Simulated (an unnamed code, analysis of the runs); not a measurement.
# trans-(CH=CH)1 chain with thiolate ends, between Au electrodes: current against bias, fitted and tested on a withheld row

System: trans-(CH=CH)1 chain with thiolate ends, between Au electrodes, 74 Au, 2 S, 2 C and 2 H in the cell. Electrodes: Au; the apex atoms were set 7.512 Å apart; the free molecule is S/C=C/S. Cell as run: a = 8.825, b = 8.825, c = 28.792 Å, angles 90.0, 90.0, 60.0°, 80 atoms.

Method: DFT PBE, plane waves, PAW; relaxation of a junction, electrodes held but for their tips; Landauer integrals over the computed T(E), interpolated linearly between its energies (unnamed code). The program's warnings: xc potential rough in thin density. In the first junction the transmission at the Fermi level is large, so states of the bridge and its contacts reach the Fermi level; how far they do hangs on a level alignment that a semilocal functional gives only roughly. The mesh of 4 × 4 points across the current is coarse: where the lead's channel count steps, T(E) can show bumps that belong to the mesh. The free region is short: held atoms still bear up to 0.6 eV/Å after a relaxation. Spin-orbit coupling is left out, which matters for the bands of heavy atoms.

Current from the zero-bias T(E). The two levels move by half the bias each and T(E) is held rigid.

Results; the value marked ? is withheld:

```
bias (V)  current (μA)
       0          0.00
     0.1          6.02
     0.2         11.22
     0.3         15.16
     0.4         17.94
     0.5         19.90
     0.6         21.37
     0.7             ?
     0.8         23.50
```

Choose a law, fit it, and give the withheld current (bias = 0.7 V).

**Law.** With a transmission fixed at zero bias and a window split evenly, the current is odd in the bias: the first term is the conductance and the next ones follow the change of the transmission across the window. In symbols, I = c1 V + c3 V³ + c5 V⁵, with current in μA.

**Fit.** Least squares on 7 rows gives c1 = 58.0161, c3 = -88.1354 and c5 = 67.9232.

```
bias (V)  computed     fit  computed − fit
     0.1      6.02   5.714           0.306
     0.2     11.22  10.920           0.300
     0.3     15.16  15.190          -0.030
     0.4     17.94  18.261          -0.321
     0.5     19.90  20.114          -0.214
     0.6     21.37  21.054           0.316
     0.8     23.50  23.545          -0.045
```

In this fit the linear term is a conductance of 0.749 G₀ (G₀ = 77.48 μS).

**Prediction.** At bias = 0.7 V the law predicts 21.797 μA. The computed value is 22.56 μA, 0.763 above the prediction (3.5 % of it). The row lies between fitted rows, so this is an interpolation. The miss is 3.1 times the rms residual of the fit, 0.249.

Measured cost: 2.8 min on 1 × NVIDIA GB200 (shared by up to 2 runs) with 16 threads of Arm Neoverse V2, shared host (unnamed code, SCF, transmission and DOS, PBE, HAu37CS, 80 atoms, k-mesh 4×4×1, cutoff 420 eV).

[Logs are printed without paths, hosts, clocks, repeated set-up lines and the standing remarks that a program may print on its own settings, such as how far it seeks lower states.]

[Hosts, paths, dates, database ids (printed as entryN), source tags and the programs' standing remarks are cut or masked in the printed files.]
